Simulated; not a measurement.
# GaAs monolayer: modes against biaxial strain in the plane of the sheet

Aim: how do the optical modes of GaAs monolayer shift and split under this strain?

Calculated with an electronic-structure code; DFT PBEsol, scalar-relativistic, plane waves, PAW; PAW set soft_1.

**1. Starting point**

The cell holds 2 atoms: 1 Ga and 1 As. Cell: a = 4.050 Å, b = 4.050 Å, c = 24.900 Å, α = 90.0°, β = 90.0°, γ = 120.0°. Vacuum lies along c. The height across the vacuum is the one that the program set for its solve, not the one typed.

As a file:

```cif
data_structure
_symmetry_space_group_name_H-M 'P 1'
_symmetry_Int_Tables_number 1
_cell_length_a 4.0500
_cell_length_b 4.0500
_cell_length_c 24.9000
_cell_angle_alpha 90.000
_cell_angle_beta 90.000
_cell_angle_gamma 120.000
_cell_volume 353.70
loop_
_atom_site_label
_atom_site_type_symbol
_atom_site_fract_x
_atom_site_fract_y
_atom_site_fract_z
_atom_site_occupancy
Ga1 Ga 0.33333 0.66667 0.41265 1
As2 As 0.66667 0.33333 0.39056 1
```

**2. Relaxation**

The cell and atoms are relaxed, since residual forces and stress would shift the frequencies. The program lengthens the typed cell of 20.0 Å along the normal to 24.9 Å, as its cut-off of the electrostatics needs, and moves no atom.

input.yaml

```yaml
crystal:
  lattice:
    - [4.05, 0.0, 0.0]
    - [-2.025, 3.5074, 0.0]
    - [0.0, 0.0, 20.0]
  atoms:
    - { symbol: Ga, position: [0.333333, 0.666667, 0.51375] }
    - { symbol: As, position: [0.666667, 0.333333, 0.48625] }
  periodic: [true, true, false]
kpoints:
  mp_grid: { grid: [9, 9, 1] }
hamiltonian:
  xc: pbesol
  pseudopotentials: { kind: paw, paw: { folder: soft_1 }, xc_functional: pbe }
scf:
  occupations: { method: gaussian, width: 0.02 }
output:
  forces: true
  stress: true
  eigenvalues: true
  write_density: true
  write_potential: true
  elf: true
  volumetric_format: npy
relax:
  adjacent_minimum: "off"
  f_tol: 0.005
  max_steps: 80
  cell: { stress_2d_tol: 0.02 }
```

The run is started by

```console
dft run input.yaml --threads 4 --pin off --max-ram 16384MiB --backend cpu --events-out ev --progress --plain --runs-dir out
```

Numbers of over 12 decimals in the logs are rounded to 6 here.

The log of the run:

```text
Warning: crystal.periodic: the lattice vector that does not repeat stood 0.000° off the slab's normal, 20.000 Å along it as the deck builds it. The run solves the slab on a vector along the normal, 24.900 Å long, with every atom where it was (on the deck's vector they left 19.45 Å outside them, and the widest stretch free of ions among them is 0.55 Å). A fractional position that the run reports is one of the run's ce [...]
Warning: the atoms were moved onto the symmetric positions of the space group found under crystal.symmetry.tolerance 1.0e-5 (fractional; no operation is sought that the atoms, as they stand in a round, miss by more than twice it, and no atom is moved by as much as it), and the run uses the moved positions. Before a round's move an operation carried an atom to 4.05e-6 Å from where it should land, the largest such dist [...]
crystal.periodic: the lattice vector that does not repeat stood 0.000° off the slab's normal, 20.000 Å along it as the deck builds it. The run solves the slab on a vector along the normal, 24.900 Å long, with every atom where it was (on the deck's vector they left 19.45 Å outside them, and the widest stretch free of ions among them is 0.55 Å). A fractional position that the run reports is one of the run's cell, which [...]
Engine: dft, aarch64-unknown-linux-gnu
Pseudopotentials: kind: paw
Pseudopotential: Ga, paw, valence charge 13, recommended cutoff 420 eV (normal), soft_1/Ga.paw
Pseudopotential: As, paw, valence charge 15, recommended cutoff 420 eV (normal), soft_1/As.paw
Functional definition: PBEsol
  exchange = pbesol_x
  correlation = pbesol_c
Crystal: 2 atoms, lattice volume = 353.704 Å³
Basis set: ecut = 420 eV, 6875 PW (Γ), exchange–correlation on 60×60×360 points (8 copies of the dense FFT grid, shifted against one another)
Bands: 18, of which v1, the nominal top of the filled ones, is band 14 counted from 1 (13 counted from 0)
Symmetry: 6 space group operations
Space group: P3m1 (ITA 156), of the structure as read, at distance tolerance 7.1e-5 Å
k-points: 12 of 81 (time reversal used)
Non-local potential: Ga, projectors of the file, l = 0: 2, l = 1: 2, l = 2: 3, l = 3: 1
Non-local potential: As, projectors of the file, l = 0: 2, l = 1: 2, l = 2: 3, l = 3: 1
PAW form: soft (Blöchl's): semilocal exchange-correlation on the pseudo side does not see the compensation charge
PAW frozen core: Ga, regenerated for the run's functional, and the local potential with it (the file was generated under x = pbe(κ = 0.804, μ = 0.219515), c = pbe(β = 0.066725))
PAW frozen core: As, regenerated for the run's functional, and the local potential with it (the file was generated under x = pbe(κ = 0.804, μ = 0.219515), c = pbe(β = 0.066725))
PAW one-centre angular grid: Ga, 590 points (default); XC on 64 Gauss nodes
PAW one-centre angular grid: As, 590 points (default); XC on 64 Gauss nodes
Initial density: superposition of atomic densities (neutral atoms: chi_scale 0, normalization atom)
Initial wavefunctions: pseudopotential atomic-orbital guess
Functional: x = pbesol(κ = 0.804, μ = 0.123457), c = pbesol(β = 0.046)
SCF iter   1: F=—  HF=-8556.179089 eV  |F-HF|=—  |Δ(HF+E_count)|=         —  Δρ=1.39e-2  dr2=1.16e0  ethr=3.10e-3  ⟨swp⟩=8.8  Hψ=1447  notcnv=0
preconditioner: auto → none  [insulator: Δε(μ)=1.099 eV  Ē_g=14.253 eV  σ=0.020 eV  W_gap=1.00  n_scr=14 (ndim 8)  ℏωp=8.4 eV  f_vac=0.793  D(μ)=0.00/eV (n_scr^D=0)  ε∞_Penn≈1.3]
SCF iter   2: F=—  HF=-8556.035654 eV  |F-HF|=—  |Δ(HF+E_count)|=   1.43e-1  Δρ=8.16e-3  dr2=8.26e-1  ethr=3.10e-3  ⟨swp⟩=4.8  Hψ=562  notcnv=0
SCF iter   3: F=—  HF=-8555.915150 eV  |F-HF|=—  |Δ(HF+E_count)|=   1.21e-1  Δρ=4.94e-3  dr2=1.96e-1  ethr=2.95e-3  ⟨swp⟩=3.4  Hψ=637  notcnv=0
SCF iter   4: F=—  HF=-8555.883670 eV  |F-HF|=—  |Δ(HF+E_count)|=   3.15e-2  Δρ=2.08e-3  dr2=1.85e-2  ethr=7.00e-4  ⟨swp⟩=3.9  Hψ=433  notcnv=0
SCF iter   5: F=—  HF=-8555.880222 eV  |F-HF|=—  |Δ(HF+E_count)|=   3.45e-3  Δρ=6.07e-4  dr2=6.33e-4  ethr=6.62e-5  ⟨swp⟩=3.7  Hψ=450  notcnv=0
SCF iter   6: F=—  HF=-8555.880385 eV  |F-HF|=—  |Δ(HF+E_count)|=   1.62e-4  Δρ=1.25e-4  dr2=2.21e-5  ethr=2.26e-6  ⟨swp⟩=2.5  Hψ=427  notcnv=0
SCF iter   7: F=—  HF=-8555.880396 eV  |F-HF|=—  |Δ(HF+E_count)|=   1.13e-5  Δρ=4.63e-5  dr2=3.74e-6  ethr=7.89e-8  ⟨swp⟩=2.9  Hψ=431  notcnv=0
iter 8 did not close the SCF: its close was put off until two iterations running show no level that it waits for move by more than its bar (scf_convergence_deferred on its scf_iter line)
SCF iter   8: F=-8555.880396 eV  HF=-8555.880396 eV  |F-HF|=5.59e-8  |Δ(HF+E_count)|=   2.13e-7  Δρ=4.45e-6  dr2=5.87e-8  ethr=3.57e-10  ⟨swp⟩=15.8  Hψ=2317  notcnv=0
SCF iter   9: F=-8555.880396 eV  HF=-8555.880396 eV  |F-HF|=1.88e-9  |Δ(HF+E_count)|=   1.18e-8  Δρ=8.39e-7  dr2=4.12e-9  ethr=2.10e-10  ⟨swp⟩=8.2  Hψ=1592  notcnv=0
SCF 1 converged in 9 iterations: F = -8555.880396 eV  dr2 = 4.12e-9
  greatest PAW one-centre occupation: 0.999 electrons in one spin orbital (limit 2), on the As atom at site 1 (counted from 0), in its partial waves of l = 2
relax step   1: F+E_penalty+E_count = -8555.88039637 eV  Δ(F+E_penalty+E_count) = +0.000e0 eV  max|allowed force component| = 5.484e-2 eV/Å  Δτ_max = 0.0000 Å  P = -1.069 N/m  Ω = 353.704 Å³  fix = [c, alpha, beta]  reactions: c -0.000 N/m  (9 SCF iters, dr2 threshold 1.00e-7 eV, accepted)
Crystal: 2 atoms, lattice volume = 347.619 Å³
Basis set: ecut = 420 eV, 6839 PW (Γ), exchange–correlation on 60×60×360 points (8 copies of the dense FFT grid, shifted against one another)
Initial density: handed on by an earlier stage of this run
Initial wavefunctions: those handed on with the density
iter 1 solved again at ethr=4.90e-6 eV; its pass at ethr=3.10e-3 eV (dr2=1.37e-3 eV) is discarded
SCF iter   1: F=—  HF=-8555.892193 eV  |F-HF|=—  |Δ(HF+E_count)|=         —  Δρ=4.58e-4  dr2=1.40e-3  ethr=4.90e-6  ⟨swp⟩=2.2  Hψ=1533  notcnv=0
preconditioner: auto → none  [insulator: Δε(μ)=1.150 eV  Ē_g=14.506 eV  σ=0.020 eV  W_gap=1.00  n_scr=14 (ndim 8)  ℏωp=8.4 eV  f_vac=0.807  D(μ)=0.00/eV (n_scr^D=0)  ε∞_Penn≈1.3]
SCF iter   2: F=—  HF=-8555.891842 eV  |F-HF|=—  |Δ(HF+E_count)|=   3.50e-4  Δρ=2.29e-4  dr2=6.32e-4  ethr=4.90e-6  ⟨swp⟩=3.0  Hψ=337  notcnv=0
SCF iter   3: F=—  HF=-8555.891793 eV  |F-HF|=—  |Δ(HF+E_count)|=   4.94e-5  Δρ=1.51e-4  dr2=4.31e-4  ethr=2.26e-6  ⟨swp⟩=3.2  Hψ=396  notcnv=0
SCF iter   4: F=—  HF=-8555.891716 eV  |F-HF|=—  |Δ(HF+E_count)|=   7.71e-5  Δρ=4.77e-5  dr2=6.81e-6  ethr=1.54e-6  ⟨swp⟩=2.0  Hψ=251  notcnv=0
SCF iter   5: F=—  HF=-8555.891722 eV  |F-HF|=—  |Δ(HF+E_count)|=   5.75e-6  Δρ=1.55e-5  dr2=4.98e-7  ethr=2.43e-8  ⟨swp⟩=2.8  Hψ=340  notcnv=0
SCF iter   6: F=-8555.891722 eV  HF=-8555.891722 eV  |F-HF|=1.00e-8  |Δ(HF+E_count)|=   3.96e-8  Δρ=4.35e-6  dr2=4.56e-8  ethr=7.14e-10  ⟨swp⟩=15.8  Hψ=1997  notcnv=0
SCF 2 converged in 6 iterations: F = -8555.891722 eV  dr2 = 4.56e-8
relax step   2: F+E_penalty+E_count = -8555.89172156 eV  Δ(F+E_penalty+E_count) = -1.133e-2 eV  max|allowed force component| = 4.901e-2 eV/Å  Δτ_max = 0.0073 Å  P = -0.488 N/m  Ω = 347.619 Å³  energy of the carried Pulay correction = +1.316e-4 eV  fix = [c, alpha, beta]  reactions: c -0.000 N/m  (6 SCF iters, dr2 threshold 2.00e-7 eV, accepted)
Crystal: 2 atoms, lattice volume = 343.138 Å³
Basis set: ecut = 420 eV, 6755 PW (Γ), exchange–correlation on 60×60×360 points (8 copies of the dense FFT grid, shifted against one another)
iter 1 solved again at ethr=2.25e-6 eV; its pass at ethr=3.10e-3 eV (dr2=6.30e-4 eV) is discarded
SCF iter   1: F=—  HF=-8555.894668 eV  |F-HF|=—  |Δ(HF+E_count)|=         —  Δρ=3.44e-4  dr2=6.54e-4  ethr=2.25e-6  ⟨swp⟩=3.2  Hψ=1505  notcnv=0
preconditioner: auto → none  [insulator: Δε(μ)=1.270 eV  Ē_g=14.551 eV  σ=0.020 eV  W_gap=1.00  n_scr=14 (ndim 8)  ℏωp=8.5 eV  f_vac=0.808  D(μ)=0.00/eV (n_scr^D=0)  ε∞_Penn≈1.3]
SCF iter   2: F=—  HF=-8555.894542 eV  |F-HF|=—  |Δ(HF+E_count)|=   1.26e-4  Δρ=1.55e-4  dr2=2.90e-4  ethr=2.25e-6  ⟨swp⟩=3.2  Hψ=399  notcnv=0
SCF iter   3: F=—  HF=-8555.894523 eV  |F-HF|=—  |Δ(HF+E_count)|=   1.92e-5  Δρ=1.05e-4  dr2=1.72e-4  ethr=1.04e-6  ⟨swp⟩=3.2  Hψ=369  notcnv=0
SCF iter   4: F=—  HF=-8555.894502 eV  |F-HF|=—  |Δ(HF+E_count)|=   2.09e-5  Δρ=4.43e-5  dr2=1.20e-5  ethr=6.15e-7  ⟨swp⟩=2.0  Hψ=245  notcnv=0
SCF iter   5: F=—  HF=-8555.894502 eV  |F-HF|=—  |Δ(HF+E_count)|=   2.34e-7  Δρ=1.33e-5  dr2=5.49e-7  ethr=4.28e-8  ⟨swp⟩=2.4  Hψ=357  notcnv=0
SCF iter   6: F=-8555.894502 eV  HF=-8555.894502 eV  |F-HF|=1.71e-8  |Δ(HF+E_count)|=   2.13e-7  Δρ=2.95e-6  dr2=1.77e-8  ethr=7.14e-10  ⟨swp⟩=14.9  Hψ=1956  notcnv=0
SCF 3 converged in 6 iterations: F = -8555.894502 eV  dr2 = 1.77e-8
relax step   3: F+E_penalty+E_count = -8555.89450182 eV  Δ(F+E_penalty+E_count) = -2.780e-3 eV  max|allowed force component| = 1.149e-2 eV/Å  Δτ_max = 0.0043 Å  P = +0.049 N/m  Ω = 343.138 Å³  energy of the carried Pulay correction = +2.300e-4 eV  fix = [c, alpha, beta]  reactions: c +0.000 N/m  (6 SCF iters, dr2 threshold 2.00e-7 eV, accepted)
[...]
relax step   4: F+E_penalty+E_count = -8555.89453290 eV  Δ(F+E_penalty+E_count) = -3.108e-5 eV  max|allowed force component| = 1.124e-4 eV/Å  Δτ_max = 0.0017 Å  P = -0.002 N/m  Ω = 343.470 Å³  energy of the carried Pulay correction = +2.227e-4 eV  fix = [c, alpha, beta]  reactions: c -0.000 N/m  (6 SCF iters, dr2 threshold 8.25e-9 eV, accepted)
Basis set: ecut = 420 eV, 6779 PW (Γ), exchange–correlation on 54×54×360 points (8 copies of the dense FFT grid, shifted against one another)
Initial wavefunctions: pseudopotential atomic-orbital guess (no wavefunctions were taken with the density)
iter 1 solved again at ethr=2.86e-7 eV; its pass at ethr=3.10e-3 eV (dr2=8.00e-5 eV) is discarded
SCF iter   1: F=—  HF=-8555.894304 eV  |F-HF|=—  |Δ(HF+E_count)|=         —  Δρ=1.25e-5  dr2=1.67e-7  ethr=2.86e-7  ⟨swp⟩=5.1  Hψ=2151  notcnv=0
preconditioner: auto → none  [insulator: Δε(μ)=1.274 eV  Ē_g=14.536 eV  σ=0.020 eV  W_gap=1.00  n_scr=14 (ndim 8)  ℏωp=8.5 eV  f_vac=0.808  D(μ)=0.00/eV (n_scr^D=0)  ε∞_Penn≈1.3]
SCF iter   2: F=—  HF=-8555.894307 eV  |F-HF|=—  |Δ(HF+E_count)|=   3.54e-6  Δρ=1.01e-5  dr2=1.42e-7  ethr=5.95e-10  ⟨swp⟩=3.3  Hψ=533  notcnv=0
SCF iter   3: F=—  HF=-8555.894307 eV  |F-HF|=—  |Δ(HF+E_count)|=   3.44e-8  Δρ=1.90e-6  dr2=4.65e-8  ethr=5.08e-10  ⟨swp⟩=2.0  Hψ=324  notcnv=0
SCF iter   4: F=—  HF=-8555.894307 eV  |F-HF|=—  |Δ(HF+E_count)|=   1.32e-8  Δρ=1.19e-6  dr2=3.98e-8  ethr=1.66e-10  ⟨swp⟩=3.6  Hψ=443  notcnv=0
SCF iter   5: F=—  HF=-8555.894307 eV  |F-HF|=—  |Δ(HF+E_count)|=   7.33e-9  Δρ=2.87e-7  dr2=1.86e-10  ethr=1.42e-10  ⟨swp⟩=2.0  Hψ=250  notcnv=0
SCF iter   6: F=—  HF=-8555.894307 eV  |F-HF|=—  |Δ(HF+E_count)|=  2.18e-11  Δρ=1.26e-7  dr2=3.02e-11  ethr=1.00e-12  ⟨swp⟩=3.2  Hψ=441  notcnv=0
SCF iter   7: F=-8555.894307 eV  HF=-8555.894307 eV  |F-HF|=2.00e-11  |Δ(HF+E_count)|=  3.64e-12  Δρ=3.01e-8  dr2=1.38e-12  ethr=1.00e-12  ⟨swp⟩=8.2  Hψ=1336  notcnv=0
SCF 5 converged in 7 iterations: F = -8555.894307 eV  dr2 = 1.38e-12
relax step   5: F+E_penalty+E_count = -8555.89430742 eV  Δ(F+E_penalty+E_count) = +2.255e-4 eV  max|allowed force component| = 8.145e-5 eV/Å  Δτ_max = 0.0000 Å  P = -0.002 N/m  Ω = 343.470 Å³  fix = [c, alpha, beta]  reactions: c -0.000 N/m  stress off target by 2.16e-3 N/m on what of the cell is left free  SCF on the basis re-selected at this cell (its energy is not comparable with the rows above)  (7 SCF iters)
basis re-selected at this cell: Δ(F+E_penalty+E_count) = +2.255e-4 eV, ΔP = -0.000 N/m vs the last step (what re-selecting the basis moved, of the pressure what is left beyond the Pulay correction that the steps carried, after the strain that the cell walked since its last selection, with what the two solves' SCF thresholds leave and, on support functions, any second-order correction that the steps lacked; it is no measure of the basis error at this ecutwfc). The dense FFT grid was sized anew with the basis: this SCF ran on 27×27×180 points, the steps before it on 30×30×180, so part of this shift can come from that change (see relax.cell in the input reference). [rest of the remark cut]
SCF converged after 7 iterations
Free energy (F): -8555.894307 eV
Harris-Foulkes:  -8555.894307 eV  (|F-HF|=2.00e-11)
Internal energy: -8555.894307 eV  (E = F + TS)
E sigma→0 (E₀):  -8555.894307 eV
Fermi energy:    -4.620002 eV
--- Per-component energies (eV) ---
  E_band       = -671.525743
  E_kinetic    = 208.234153
  E_local      = -32246.554079  (includes V_loc(G=0)·N_el)
  E_nonlocal   = -485.563762
  E_hartree    = 16248.336095
  E_xc         = -131.820127
  E_vxc        = -128.302543  (∫ρ·V_xc dr)
  E_paw        = -3920.814995  (= ΣΔE_a)
  E_vpaw       = -516.011470  (= ΣTr[D̂ρ^β])
  E_aug_tail   = -0.000207  (compensation charges beyond the density's cutoff)
  E_ewald      = 11770.459207
  E_core_change = 1.829409  (= ΣΔE_core)
  E_smearing   = -0.000000  (= −TS)
  E_closure    = -0.000000  (closes the sum)
  Σ components = -8555.894307   (vs F -8555.894307, Δ=0.00e0)
--- Forces (eV/Å), atoms counted from 1 ---
  atom   1  Ga     0.00000000     0.00000000    -0.00008165
  atom   2  As     0.00000000     0.00000000     0.00008125
  max |Σ_I F_I| component: 3.99e-7 eV/Å
--- 2D stress c σ (N/m, compression-positive) ---
       -0.002157      -0.000000      -0.000000
       -0.000000      -0.002157      -0.000000
       -0.000000      -0.000000      -0.000000
  P = ½ c Tr σ = -0.0022 N/m
--- Band table (eV; the first three rows and the last of 12) ---
  k-point 0: bands = [... 10 lower, -16.5351, -7.7705, -5.3705, -5.3705, -3.9832, -1.7370 (-1.7370°), -0.1935, -0.1918]
  k-point 1: bands = [... 10 lower, -16.4156, -7.8348, -6.4670, -5.6134, -2.9747, -1.6007 (-1.6008°), -0.3539, -0.0361]
  k-point 2: bands = [... 10 lower, -16.0713, -8.8160, -6.8369, -6.1141, -2.5788, -1.6032 (-1.6032°), 0.0732, 0.4185]
  k-point 11: bands = [... 10 lower, -14.7505, -11.3049, -8.5712, -5.2570, -3.4102, 0.2052, 1.4112, 2.1066]
  ° read free of the cell's end (the report's vacuum.weakly_bound_levels)
--- Relaxed structure (4 steps of the walk, 4 accepted, 1 SCFs on fresh bases) ---
  F+E_penalty+E_count = -8555.89430742 eV   max|allowed force component| = 8.145e-5 eV/Å   (the final SCF, on the basis selected at the relaxed cell)
  cell:  # Å, volume = 343.4698 Å³
    - [3.990977, 0.0, 0]
    - [-1.995489, 3.456288, 0]
    - [0, 0, 24.900000]
  atoms:
    - { symbol: Ga, position: [0.333333, 0.666667, 0.412835] }
    - { symbol: As, position: [0.666667, 0.333333, 0.390378] }
```

It took 13 s on 4 threads of Arm Neoverse V1, shared host; peak memory 0.64 GiB; 49 s of CPU time.

Step by step:

```csv
step,energy less that of the first step (eV),largest force component (eV/Å),volume (Å³)
1,0.0000,0.0548,353.70
2,-0.0113,0.0490,347.62
3,-0.0141,0.0115,343.14
4,-0.0141,0.0001,343.47
5*,-0.0139,0.0001,343.47
```

Relaxation steps marked * repeat the geometry before them on a plane-wave basis chosen anew for their cell, so energy and pressure can jump there.

The run keeps the 6 symmetry operations that it works with, so distortions that break them were not tested.

```csv
cell as run,before,after,change
a (Å),4.050,3.991,-1.5 %
b (Å),4.050,3.991,-1.5 %
```

Final coordinates:

```cif
data_structure
_symmetry_space_group_name_H-M 'P 1'
_symmetry_Int_Tables_number 1
_cell_length_a 3.9910
_cell_length_b 3.9910
_cell_length_c 24.9000
_cell_angle_alpha 90.000
_cell_angle_beta 90.000
_cell_angle_gamma 120.000
_cell_volume 343.47
loop_
_atom_site_label
_atom_site_type_symbol
_atom_site_fract_x
_atom_site_fract_y
_atom_site_fract_z
_atom_site_occupancy
Ga1 Ga 0.33333 0.66667 0.41284 1
As2 As 0.66667 0.33333 0.39038 1
```

Numbers from this step:

- gap on the k-mesh: 1.274 eV
- area per atom: 6.897 Å²

Electrostatic potential energy in the ac plane at fractional y = 0.333, with atoms of As within 0.2 Å of it. With pseudopotentials it is smooth inside the atoms' cores, unlike the true potential.

Ten even steps from '0' (-8.8 eV) to '9' (0.4 eV), each cell a mean:
```
99999999999999
99999999999999
99999999999999
99999999999999
99999999999999
99999999999999
99999999999999
99999999999999
99999999999999
99999999999999
99999999999999
99999999999999
88888899999998
54445553322345
44344200597100
88888753222346
99999999999999
99999999999999
99999999999999
99999999999999
99999999999999
99999999999999
99999999999999
99999999999999
```
Columns run along a (4.0 Å; values clipped at the 3rd and 97th percentile), rows up along c (24.9 Å). Atoms in or near the plane, at fractional coordinates: As at (0.67, 0.39).

ELF in the ac plane at fractional y = 0.333, with atoms of As within 0.2 Å of it. It is the smooth field of the valence electrons, not physical close to the nuclei.

Values, 24 rows by 14 columns, each cell a mean:
```
0.00 0.00 0.00 0.00 0.00 0.00 0.00 0.00 0.00 0.00 0.00 0.00 0.00 0.00
0.00 0.00 0.00 0.00 0.00 0.00 0.00 0.00 0.00 0.00 0.00 0.00 0.00 0.00
0.00 0.00 0.00 0.00 0.00 0.00 0.00 0.00 0.00 0.00 0.00 0.00 0.00 0.00
0.00 0.00 0.00 0.00 0.00 0.00 0.00 0.00 0.00 0.00 0.00 0.00 0.00 0.00
0.00 0.00 0.00 0.00 0.00 0.00 0.00 0.00 0.00 0.00 0.00 0.00 0.00 0.00
0.00 0.00 0.00 0.00 0.00 0.00 0.00 0.00 0.00 0.00 0.00 0.00 0.00 0.00
0.00 0.00 0.00 0.00 0.00 0.00 0.00 0.00 0.00 0.00 0.00 0.00 0.00 0.00
0.00 0.00 0.00 0.00 0.00 0.00 0.00 0.00 0.00 0.00 0.00 0.00 0.00 0.00
0.00 0.00 0.00 0.00 0.00 0.00 0.00 0.00 0.00 0.00 0.00 0.00 0.00 0.00
0.00 0.00 0.00 0.00 0.00 0.00 0.00 0.00 0.00 0.00 0.00 0.00 0.00 0.00
0.00 0.00 0.00 0.00 0.00 0.00 0.00 0.00 0.00 0.00 0.00 0.00 0.00 0.00
0.02 0.02 0.02 0.02 0.02 0.03 0.04 0.05 0.07 0.07 0.07 0.06 0.04 0.03
0.20 0.18 0.16 0.17 0.19 0.23 0.27 0.32 0.34 0.36 0.35 0.33 0.29 0.25
0.46 0.36 0.32 0.34 0.42 0.55 0.61 0.61 0.59 0.56 0.57 0.60 0.62 0.58
0.53 0.35 0.26 0.30 0.46 0.64 0.67 0.52 0.27 0.15 0.20 0.43 0.64 0.67
0.37 0.17 0.09 0.12 0.29 0.55 0.70 0.76 0.76 0.75 0.76 0.77 0.73 0.63
0.08 0.03 0.01 0.02 0.06 0.18 0.33 0.48 0.55 0.59 0.57 0.51 0.39 0.24
0.00 0.00 0.00 0.00 0.00 0.01 0.03 0.06 0.08 0.10 0.09 0.07 0.04 0.02
0.00 0.00 0.00 0.00 0.00 0.00 0.00 0.00 0.00 0.00 0.00 0.00 0.00 0.00
0.00 0.00 0.00 0.00 0.00 0.00 0.00 0.00 0.00 0.00 0.00 0.00 0.00 0.00
0.00 0.00 0.00 0.00 0.00 0.00 0.00 0.00 0.00 0.00 0.00 0.00 0.00 0.00
0.00 0.00 0.00 0.00 0.00 0.00 0.00 0.00 0.00 0.00 0.00 0.00 0.00 0.00
0.00 0.00 0.00 0.00 0.00 0.00 0.00 0.00 0.00 0.00 0.00 0.00 0.00 0.00
0.00 0.00 0.00 0.00 0.00 0.00 0.00 0.00 0.00 0.00 0.00 0.00 0.00 0.00
```
Columns run along a (4.0 Å), rows up along c (24.9 Å). Atoms in or near the plane, at fractional coordinates: As at (0.67, 0.39).

Valence density in the ac plane at fractional y = 0.333, with atoms of As within 0.2 Å of it. It is the smooth field of the valence electrons, not physical close to the nuclei.

Ten steps, logarithmic in the rise over the least value, from '0' (0 e/Å³) to '9' (22 e/Å³), each cell a mean:
```
00000000000000
00000000000000
00000000000000
00000000000000
00000000000000
00000000000000
00000000000000
00000000000000
00000000000000
00000000000000
00000000000000
00000000000000
00000000000000
11111111222211
11111225899632
00000012233211
00000000000000
00000000000000
00000000000000
00000000000000
00000000000000
00000000000000
00000000000000
00000000000000
```
Columns run along a (4.0 Å), rows up along c (24.9 Å). Atoms in or near the plane, at fractional coordinates: As at (0.67, 0.39).

[end of part 1 of 2]

[Logs are printed without paths, hosts, clocks, repeated set-up lines and the standing remarks that a program may print on its own settings, such as how far it seeks lower states.]

[Hosts, paths, dates, database ids (printed as entryN), source tags and the programs' standing remarks are cut or masked in the printed files.]
